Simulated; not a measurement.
# FeCo/KZnF3/FeCo: the effect of an inserted layer, part 10 of 11

Aim: how does a layer inserted at one face change the conductance of FeCo/KZnF3/FeCo? Both electrodes are FeCo B2(001) sqrt2 x sqrt2; the barrier is KZnF3 perovskite(001) (ZnF2 and ZnF2 faces). In the first transport cell, after relaxation, the nearest pair of electrode and barrier is Co–F at 2.12 Å, along the normal, at the lower face and Co–F at 2.12 Å, along the normal, at the upper one. Added layers are forced onto the same net, whatever their own spacing. A cell of one octahedron a layer forbids their tilts. All share a net of side 4.068 Å, which strains the lower electrode by +1.3 % and the barrier by -1.3 %, against typed lattice constants near PBE's. The first steps treat the bulk electrodes alone.

PBE DFT, plane waves, PAW files (the session's first sound run).

So far, conductance g0 of the lead (G₀): step 9 (conductance on a fine mesh, inserted 2 monolayer of Al at …) 1.95; step 10 (other starting moments, alignment antiparallel) 1.95.

The structure was built from a prototype and need not be the compound's stable phase.

### Step 12. The open system: T(E), inserted 1 monolayer of Cr at the left face, gap between the electrodes 13.86 Å

This step: PBE DFT, plane waves, PAW files; ballistic transmission by layer matching between semi-infinite leads.

System of this step: FeCo/1 monolayer of Cr/KZnF3/FeCo. The cell holds 75 atoms: 32 Co, 28 Fe, 2 Cr, 8 F, 3 Zn and 2 K. Its edges and angles: a = 4.068 Å, b = 4.068 Å, c = 66.968 Å, α = 90.0°, β = 90.0°, γ = 90.0°. Regions: left electrode, 30 atoms (16 Co and 14 Fe); barrier, 15 atoms (2 Cr, 8 F, 3 Zn and 2 K); right electrode, 30 atoms (16 Co and 14 Fe). Vacuum lies along c.

A wide window again for the changed junction, to set beside the clean one.

Contents of input.yaml:

```yaml
crystal:
  lattice:
    - [4.068, 0.0, 0.0]
    - [0.0, 4.068, 0.0]
    - [0.0, 0.0, 66.9684992827]
  atoms:
    - { symbol: Co, position: [0.5, 0.0, 0.1045267562], spin: 1.7 }
    - { symbol: Co, position: [0.0, 0.5, 0.1045267562], spin: 1.7 }
    - { symbol: Fe, position: [0.0, 0.0, 0.1254743957], spin: 2.4 }
    - { symbol: Fe, position: [0.5, 0.5, 0.1254743957], spin: 2.4 }
    - { symbol: Co, position: [0.5, 0.0, 0.1464220353], spin: 1.7 }
    - { symbol: Co, position: [0.0, 0.5, 0.1464220353], spin: 1.7 }
    - { symbol: Fe, position: [0.0, 0.0, 0.1673696748], spin: 2.4 }
    - { symbol: Fe, position: [0.5, 0.5, 0.1673696748], spin: 2.4 }
    - { symbol: Co, position: [0.5, 0.0, 0.1883173143], spin: 1.7 }
    - { symbol: Co, position: [0.0, 0.5, 0.1883173143], spin: 1.7 }
    - { symbol: Fe, position: [0.0, 0.0, 0.2092649538], spin: 2.4 }
    - { symbol: Fe, position: [0.5, 0.5, 0.2092649538], spin: 2.4 }
    - { symbol: Co, position: [0.5, 0.0, 0.2302125933], spin: 1.7 }
    - { symbol: Co, position: [0.0, 0.5, 0.2302125933], spin: 1.7 }
    - { symbol: Fe, position: [0.0, 0.0, 0.2511602328], spin: 2.4 }
    - { symbol: Fe, position: [0.5, 0.5, 0.2511602328], spin: 2.4 }
    - { symbol: Co, position: [0.5, 0.0, 0.2721078723], spin: 1.7 }
    - { symbol: Co, position: [0.0, 0.5, 0.2721078723], spin: 1.7 }
    - { symbol: Fe, position: [0.0, 0.0, 0.2930555118], spin: 2.4 }
    - { symbol: Fe, position: [0.5, 0.5, 0.2930555118], spin: 2.4 }
    - { symbol: Co, position: [0.5, 0.0, 0.3140031513], spin: 1.7 }
    - { symbol: Co, position: [0.0, 0.5, 0.3140031513], spin: 1.7 }
    - { symbol: Fe, position: [0.0, 0.0, 0.3349507908], spin: 2.4 }
    - { symbol: Fe, position: [0.5, 0.5, 0.3349507908], spin: 2.4 }
    - { symbol: Co, position: [0.5, 0.0, 0.3558984304], spin: 1.7 }
    - { symbol: Co, position: [0.0, 0.5, 0.3558984304], spin: 1.7 }
    - { symbol: Fe, position: [0.0, 0.0, 0.3768460699], spin: 2.4 }
    - { symbol: Fe, position: [0.5, 0.5, 0.3768460699], spin: 2.4 }
    - { symbol: Co, position: [0.5, 0.0, 0.3972884572], spin: 1.7 }
    - { symbol: Co, position: [0.0, 0.5, 0.3977374892], spin: 1.7 }
    - { symbol: Cr, position: [0.0, 0.0, 0.4192206959], spin: 3.0 }
    - { symbol: Cr, position: [0.5, 0.5, 0.4192206959], spin: 3.0 }
    - { symbol: F, position: [0.0, 0.0, 0.4497667102] }
    - { symbol: F, position: [0.5, 0.5, 0.4497667102] }
    - { symbol: Zn, position: [0.0, 0.5, 0.4475270839] }
    - { symbol: F, position: [0.0, 0.5, 0.4780327497] }
    - { symbol: K, position: [0.5, 0.0, 0.4818413722] }
    - { symbol: F, position: [0.0, 0.0, 0.509597705] }
    - { symbol: F, position: [0.5, 0.5, 0.509597705] }
    - { symbol: Zn, position: [0.0, 0.5, 0.5120299647] }
    - { symbol: F, position: [0.0, 0.5, 0.541813844] }
    - { symbol: K, position: [0.5, 0.0, 0.5435742074] }
    - { symbol: F, position: [0.0, 0.0, 0.5720083857] }
    - { symbol: F, position: [0.5, 0.5, 0.5720083857] }
    - { symbol: Zn, position: [0.0, 0.5, 0.5791433747] }
    - { symbol: Co, position: [0.0, 0.0, 0.6045205127], spin: 1.7 }
    - { symbol: Co, position: [0.5, 0.5, 0.6045205127], spin: 1.7 }
    - { symbol: Fe, position: [0.5, 0.0, 0.6231539301], spin: 2.4 }
    - { symbol: Fe, position: [0.0, 0.5, 0.6231539301], spin: 2.4 }
    - { symbol: Co, position: [0.0, 0.0, 0.6441015696], spin: 1.7 }
    - { symbol: Co, position: [0.5, 0.5, 0.6441015696], spin: 1.7 }
    - { symbol: Fe, position: [0.5, 0.0, 0.6650492092], spin: 2.4 }
    - { symbol: Fe, position: [0.0, 0.5, 0.6650492092], spin: 2.4 }
    - { symbol: Co, position: [0.0, 0.0, 0.6859968487], spin: 1.7 }
    - { symbol: Co, position: [0.5, 0.5, 0.6859968487], spin: 1.7 }
    - { symbol: Fe, position: [0.5, 0.0, 0.7069444882], spin: 2.4 }
    - { symbol: Fe, position: [0.0, 0.5, 0.7069444882], spin: 2.4 }
    - { symbol: Co, position: [0.0, 0.0, 0.7278921277], spin: 1.7 }
    - { symbol: Co, position: [0.5, 0.5, 0.7278921277], spin: 1.7 }
    - { symbol: Fe, position: [0.5, 0.0, 0.7488397672], spin: 2.4 }
    - { symbol: Fe, position: [0.0, 0.5, 0.7488397672], spin: 2.4 }
    - { symbol: Co, position: [0.0, 0.0, 0.7697874067], spin: 1.7 }
    - { symbol: Co, position: [0.5, 0.5, 0.7697874067], spin: 1.7 }
    - { symbol: Fe, position: [0.5, 0.0, 0.7907350462], spin: 2.4 }
    - { symbol: Fe, position: [0.0, 0.5, 0.7907350462], spin: 2.4 }
    - { symbol: Co, position: [0.0, 0.0, 0.8116826857], spin: 1.7 }
    - { symbol: Co, position: [0.5, 0.5, 0.8116826857], spin: 1.7 }
    - { symbol: Fe, position: [0.5, 0.0, 0.8326303252], spin: 2.4 }
    - { symbol: Fe, position: [0.0, 0.5, 0.8326303252], spin: 2.4 }
    - { symbol: Co, position: [0.0, 0.0, 0.8535779647], spin: 1.7 }
    - { symbol: Co, position: [0.5, 0.5, 0.8535779647], spin: 1.7 }
    - { symbol: Fe, position: [0.5, 0.0, 0.8745256043], spin: 2.4 }
    - { symbol: Fe, position: [0.0, 0.5, 0.8745256043], spin: 2.4 }
    - { symbol: Co, position: [0.0, 0.0, 0.8954732438], spin: 1.7 }
    - { symbol: Co, position: [0.5, 0.5, 0.8954732438], spin: 1.7 }
magnetization:
  spin_polarized: true
kpoints:
  mp_grid: { grid: [8, 8, 1] }
scf:
  occupations: { method: fermi_dirac, width: 0.1 }
  max_iter: 150
hamiltonian:
  xc: pbe
output:
  transmission:
    kmesh: [8, 8]
    e_range: [-3, 3]
    de: 0.1
    leads: [[12, 16], [59, 63]]
  dos: { projected: true, e_range: [-6, 5], de: 0.05 }
  write_potential: true
  write_density: true
  volumetric_format: npy
```

Run with:

```sh
$ dft run input.yaml --threads 8 --pin off --max-ram 40960MiB --backend cuda --events-out ev --progress --plain --runs-dir out
```

Numbers of over 12 decimals in the logs are rounded to 6 here.

The program printed:

```text
[...]
Crystal: 75 atoms, lattice volume = 1108.237 Å³
Basis set: ecut = 420 eV, 21727 PW (Γ)
Bands: 755, of which v1, the nominal top of the filled ones, is band 565 counted from 1 (564 counted from 0)
Symmetry: 8 space group operations
[...]
k-points: 15 of 64
[...]
Starting moments: Σ|m| = 127.6 μB on 62 of 75 sites
[...]
--- Transmission ---
  basis      : 145 plane waves across, 66 finite elements along
  points     : 15, standing for a mesh of 8 x 8
  on the GPU : 15 up, 15 down of these points
[...]
channels       : 2.296875e0 up, 1.703125e0 down
[...]
slowest decay  : 0.0201 /Å at (0.3750, 0.1250)
[...]
channels       : 2.296875e0 up, 1.703125e0 down
[...]
slowest decay  : 0.0266 /Å at (0.3750, 0.1250)
  junction   : crystal 0 to crystal 1, 17.52 to 49.44 Å
    transmission   : 4.654853e-5 up, 3.756301e-7 down
[...]
[key lines of the parts left out:]
SCF converged after 17 iterations
```

It took 1.7 min on 1 × NVIDIA GB200 with 8 threads of Arm Neoverse V2, shared host; peak memory 12 GiB; 10 min of CPU time.

Each spin. Table of transmission, zone mean by energy, zero at the Fermi level:

| energy (eV) | transmission, up | transmission, down |
| --- | --- | --- |
| -3.00 | 0.0125 | 0.00221 |
| -2.80 | 0.00167 | 5.6e-4 |
| -2.60 | 7.3e-4 | 5.6e-4 |
| -2.40 | 4.8e-4 | 1.4e-4 |
| -2.20 | 3.0e-4 | 3.2e-4 |
| -2.00 | 6.1e-5 | 6.3e-5 |
| -1.80 | 1.9e-5 | 2.0e-5 |
| -1.60 | 1.5e-5 | 2.3e-5 |
| -1.30 | 2.8e-6 | 1.4e-5 |
| -1.10 | 8.7e-6 | 1.2e-5 |
| -0.90 | 2.8e-5 | 1.0e-5 |
| -0.70 | 1.8e-4 | 2.4e-6 |
| -0.50 | 2.5e-6 | 1.3e-6 |
| -0.30 | 1.4e-5 | 7.3e-7 |
| -0.10 | 3.1e-5 | 6.1e-8 |
| 0.00 | 4.7e-5 | 3.8e-7 |
| 0.10 | 8.1e-5 | 2.3e-6 |
| 0.30 | 5.3e-4 | 1.5e-4 |
| 0.50 | 0.00583 | 0.00674 |
| 0.70 | 0.00290 | 0.0147 |
| 0.90 | 0.002 | 0.00558 |
| 1.10 | 0.00213 | 0.0283 |
| 1.30 | 0.00229 | 0.00113 |
| 1.60 | 0.00361 | 3.6e-5 |
| 1.80 | 0.00657 | 1.4e-5 |
| 2.00 | 0.0176 | 1.9e-5 |
| 2.20 | 0.0470 | 0.00917 |
| 2.40 | 0.0787 | 0.0740 |
| 2.50 | 0.0849 | 0.0305 |
| 2.60 | 0.0631 | 0.0365 |
| 2.80 | 0.0727 | 0.0407 |
| 3.00 | 0.154 | 0.105 |

At the Fermi level the transmission is 4.7e-5 (up) and 3.8e-7 (down), as a zone mean for one spin on this coarse mesh. In the worse lead the potential repeats within 6 meV, which the program lets pass.

### Step 13. Conductance, inserted 1 monolayer of Cr at the left face, gap between the electrodes 13.86 Å

The conductance of the changed junction, on the mesh and energies of the first conductance run.

input.yaml, as its differences from that of step 12:

```diff
@@ -92,9 +92,5 @@
   transmission:
-    kmesh: [8, 8]
-    e_range: [-3, 3]
-    de: 0.1
+    kmesh: [18, 18]
+    e_range: [-0.26, 0.27]
+    de: 0.0375
     leads: [[12, 16], [59, 63]]
-  dos: { projected: true, e_range: [-6, 5], de: 0.05 }
-  write_potential: true
-  write_density: true
-  volumetric_format: npy
```

The program printed:

```text
[...]
Crystal: 75 atoms, lattice volume = 1108.237 Å³
Basis set: ecut = 420 eV, 21727 PW (Γ)
Bands: 755, of which v1, the nominal top of the filled ones, is band 565 counted from 1 (564 counted from 0)
Symmetry: 8 space group operations
[...]
k-points: 15 of 64
[...]
Starting moments: Σ|m| = 127.6 μB on 62 of 75 sites
[...]
points     : 55, standing for a mesh of 18 x 18
[...]
filled         : 48.0 meV under the level at which it is neutral
    channels       : 2.194444e0 up, 1.731481e0 down
[...]
slowest decay  : 0.0090 /Å at (0.3889, 0.0000)
[...]
filled         : 48.0 meV under the level at which it is neutral
    channels       : 2.194444e0 up, 1.719136e0 down
[...]
slowest decay  : 0.0181 /Å at (0.3889, 0.0000)
  junction   : crystal 0 to crystal 1, 17.52 to 49.44 Å
    transmission   : 3.021304e-5 up, 2.893627e-7 down
[...]
[key lines of the parts left out:]
SCF converged after 17 iterations
```

Wall time 3.1 min (1 × NVIDIA GB200 with 8 threads); peak memory 3.7 GiB.

The program gives no conductance here: it finds the energies too few or too far apart for a thermal average of this T(E). In the worse lead the potential repeats within 6 meV, which the program lets pass.

### Step 14. Antiparallel alignment, inserted 1 monolayer of Cr at the left face, gap between the electrodes 13.86 Å

The antiparallel state for this cell.

input.yaml, as its differences from that of step 13:

```diff
@@ -51,32 +51,32 @@
     - { symbol: Zn, position: [0.0, 0.5, 0.5791433747] }
-    - { symbol: Co, position: [0.0, 0.0, 0.6045205127], spin: 1.7 }
-    - { symbol: Co, position: [0.5, 0.5, 0.6045205127], spin: 1.7 }
-    - { symbol: Fe, position: [0.5, 0.0, 0.6231539301], spin: 2.4 }
-    - { symbol: Fe, position: [0.0, 0.5, 0.6231539301], spin: 2.4 }
-    - { symbol: Co, position: [0.0, 0.0, 0.6441015696], spin: 1.7 }
-    - { symbol: Co, position: [0.5, 0.5, 0.6441015696], spin: 1.7 }
-    - { symbol: Fe, position: [0.5, 0.0, 0.6650492092], spin: 2.4 }
-    - { symbol: Fe, position: [0.0, 0.5, 0.6650492092], spin: 2.4 }
-    - { symbol: Co, position: [0.0, 0.0, 0.6859968487], spin: 1.7 }
-    - { symbol: Co, position: [0.5, 0.5, 0.6859968487], spin: 1.7 }
-    - { symbol: Fe, position: [0.5, 0.0, 0.7069444882], spin: 2.4 }
-    - { symbol: Fe, position: [0.0, 0.5, 0.7069444882], spin: 2.4 }
-    - { symbol: Co, position: [0.0, 0.0, 0.7278921277], spin: 1.7 }
-    - { symbol: Co, position: [0.5, 0.5, 0.7278921277], spin: 1.7 }
-    - { symbol: Fe, position: [0.5, 0.0, 0.7488397672], spin: 2.4 }
-    - { symbol: Fe, position: [0.0, 0.5, 0.7488397672], spin: 2.4 }
-    - { symbol: Co, position: [0.0, 0.0, 0.7697874067], spin: 1.7 }
-    - { symbol: Co, position: [0.5, 0.5, 0.7697874067], spin: 1.7 }
-    - { symbol: Fe, position: [0.5, 0.0, 0.7907350462], spin: 2.4 }
-    - { symbol: Fe, position: [0.0, 0.5, 0.7907350462], spin: 2.4 }
-    - { symbol: Co, position: [0.0, 0.0, 0.8116826857], spin: 1.7 }
-    - { symbol: Co, position: [0.5, 0.5, 0.8116826857], spin: 1.7 }
-    - { symbol: Fe, position: [0.5, 0.0, 0.8326303252], spin: 2.4 }
-    - { symbol: Fe, position: [0.0, 0.5, 0.8326303252], spin: 2.4 }
-    - { symbol: Co, position: [0.0, 0.0, 0.8535779647], spin: 1.7 }
-    - { symbol: Co, position: [0.5, 0.5, 0.8535779647], spin: 1.7 }
-    - { symbol: Fe, position: [0.5, 0.0, 0.8745256043], spin: 2.4 }
-    - { symbol: Fe, position: [0.0, 0.5, 0.8745256043], spin: 2.4 }
-    - { symbol: Co, position: [0.0, 0.0, 0.8954732438], spin: 1.7 }
-    - { symbol: Co, position: [0.5, 0.5, 0.8954732438], spin: 1.7 }
+    - { symbol: Co, position: [0.0, 0.0, 0.6045205127], spin: -1.7 }
+    - { symbol: Co, position: [0.5, 0.5, 0.6045205127], spin: -1.7 }
+    - { symbol: Fe, position: [0.5, 0.0, 0.6231539301], spin: -2.4 }
+    - { symbol: Fe, position: [0.0, 0.5, 0.6231539301], spin: -2.4 }
+    - { symbol: Co, position: [0.0, 0.0, 0.6441015696], spin: -1.7 }
+    - { symbol: Co, position: [0.5, 0.5, 0.6441015696], spin: -1.7 }
+    - { symbol: Fe, position: [0.5, 0.0, 0.6650492092], spin: -2.4 }
+    - { symbol: Fe, position: [0.0, 0.5, 0.6650492092], spin: -2.4 }
+    - { symbol: Co, position: [0.0, 0.0, 0.6859968487], spin: -1.7 }
+    - { symbol: Co, position: [0.5, 0.5, 0.6859968487], spin: -1.7 }
+    - { symbol: Fe, position: [0.5, 0.0, 0.7069444882], spin: -2.4 }
+    - { symbol: Fe, position: [0.0, 0.5, 0.7069444882], spin: -2.4 }
+    - { symbol: Co, position: [0.0, 0.0, 0.7278921277], spin: -1.7 }
+    - { symbol: Co, position: [0.5, 0.5, 0.7278921277], spin: -1.7 }
+    - { symbol: Fe, position: [0.5, 0.0, 0.7488397672], spin: -2.4 }
+    - { symbol: Fe, position: [0.0, 0.5, 0.7488397672], spin: -2.4 }
+    - { symbol: Co, position: [0.0, 0.0, 0.7697874067], spin: -1.7 }
+    - { symbol: Co, position: [0.5, 0.5, 0.7697874067], spin: -1.7 }
+    - { symbol: Fe, position: [0.5, 0.0, 0.7907350462], spin: -2.4 }
+    - { symbol: Fe, position: [0.0, 0.5, 0.7907350462], spin: -2.4 }
+    - { symbol: Co, position: [0.0, 0.0, 0.8116826857], spin: -1.7 }
+    - { symbol: Co, position: [0.5, 0.5, 0.8116826857], spin: -1.7 }
+    - { symbol: Fe, position: [0.5, 0.0, 0.8326303252], spin: -2.4 }
+    - { symbol: Fe, position: [0.0, 0.5, 0.8326303252], spin: -2.4 }
+    - { symbol: Co, position: [0.0, 0.0, 0.8535779647], spin: -1.7 }
+    - { symbol: Co, position: [0.5, 0.5, 0.8535779647], spin: -1.7 }
+    - { symbol: Fe, position: [0.5, 0.0, 0.8745256043], spin: -2.4 }
+    - { symbol: Fe, position: [0.0, 0.5, 0.8745256043], spin: -2.4 }
+    - { symbol: Co, position: [0.0, 0.0, 0.8954732438], spin: -1.7 }
+    - { symbol: Co, position: [0.5, 0.5, 0.8954732438], spin: -1.7 }
 magnetization:
```

The program printed:

```text
[...]
Crystal: 75 atoms, lattice volume = 1108.237 Å³
Basis set: ecut = 420 eV, 21727 PW (Γ)
Bands: 755, of which v1, the nominal top of the filled ones, is band 565 counted from 1 (564 counted from 0)
Symmetry: 8 space group operations
[...]
k-points: 15 of 64
[...]
Starting moments: Σ|m| = 127.6 μB on 62 of 75 sites
[...]
points     : 55, standing for a mesh of 18 x 18
[...]
filled         : 48.0 meV under the level at which it is neutral
    channels       : 2.194444e0 up, 1.731481e0 down
[...]
slowest decay  : 0.0091 /Å at (0.3889, 0.0000)
[...]
filled         : 48.1 meV under the level at which it is neutral
    channels       : 1.719136e0 up, 2.194444e0 down
[...]
slowest decay  : 0.0181 /Å at (0.3889, 0.0000)
  junction   : crystal 0 to crystal 1, 17.52 to 49.44 Å
    transmission   : 1.068436e-6 up, 3.462976e-6 down
[...]
[key lines of the parts left out:]
SCF converged after 17 iterations
```

Elapsed: 2.8 min, on 1 × NVIDIA GB200 with 8 threads; peak memory 3.8 GiB.

Each spin. Table of transmission, zone mean by energy, zero at the Fermi level:

| energy (eV) | transmission, up | transmission, down |
| --- | --- | --- |
| -0.260 | 7.9e-8 | 2.1e-6 |
| -0.223 | 1.1e-7 | 2.0e-6 |
| -0.185 | 1.0e-7 | 1.9e-6 |
| -0.147 | 1.5e-7 | 1.9e-6 |
| -0.110 | 2.3e-7 | 2.0e-6 |
| -0.072 | 3.4e-7 | 2.0e-6 |
| -0.035 | 5.8e-7 | 2.2e-6 |
| 0.003 | 1.1e-6 | 3.5e-6 |
| 0.040 | 1.9e-6 | 5.3e-6 |
| 0.077 | 5.1e-6 | 9.9e-6 |
| 0.115 | 7.1e-6 | 1.5e-5 |
| 0.152 | 1.2e-5 | 2.5e-5 |
| 0.190 | 2.7e-5 | 4.0e-5 |
| 0.228 | 9.0e-5 | 6.2e-5 |
| 0.265 | 7.7e-4 | 9.1e-5 |

The program gives no conductance here: it finds the energies too few or too far apart for a thermal average of this T(E). In the worse lead the potential repeats within 6 meV, which the program lets pass.

### Step 15. The runs side by side

This step: Conductance with and without an inserted layer.

No new run: the results side by side.

Ladder, by row:

| level | run | G (S/m²) | resistance beyond half of each lead's own (Ω µm²) | core seconds |
| --- | --- | --- | --- | --- |
| clean | converged | 2.00e11 | 4.998 | 785.1 |
| clean, antiparallel | converged | 1.13e10 | 88.12 | 958.7 |
| 2 monolayer of Al at the left face | converged | 2.26e11 | 4.421 | 1061 |
| 2 monolayer of Al at the left face, antiparallel | converged | 2.79e11 | 3.581 | 1061 |
| 1 monolayer of Cr at the left face | converged | - | - | 1172 |
| 1 monolayer of Cr at the left face, antiparallel | converged | - | - | 1057 |

(Part 10 of 11 ends here.)

[Logs are printed without paths, hosts, clocks, repeated set-up lines and the standing remarks that a program may print on its own settings, such as how far it seeks lower states.]

[Hosts, paths, dates, database ids (printed as entryN), source tags and the programs' standing remarks are cut or masked in the printed files.]
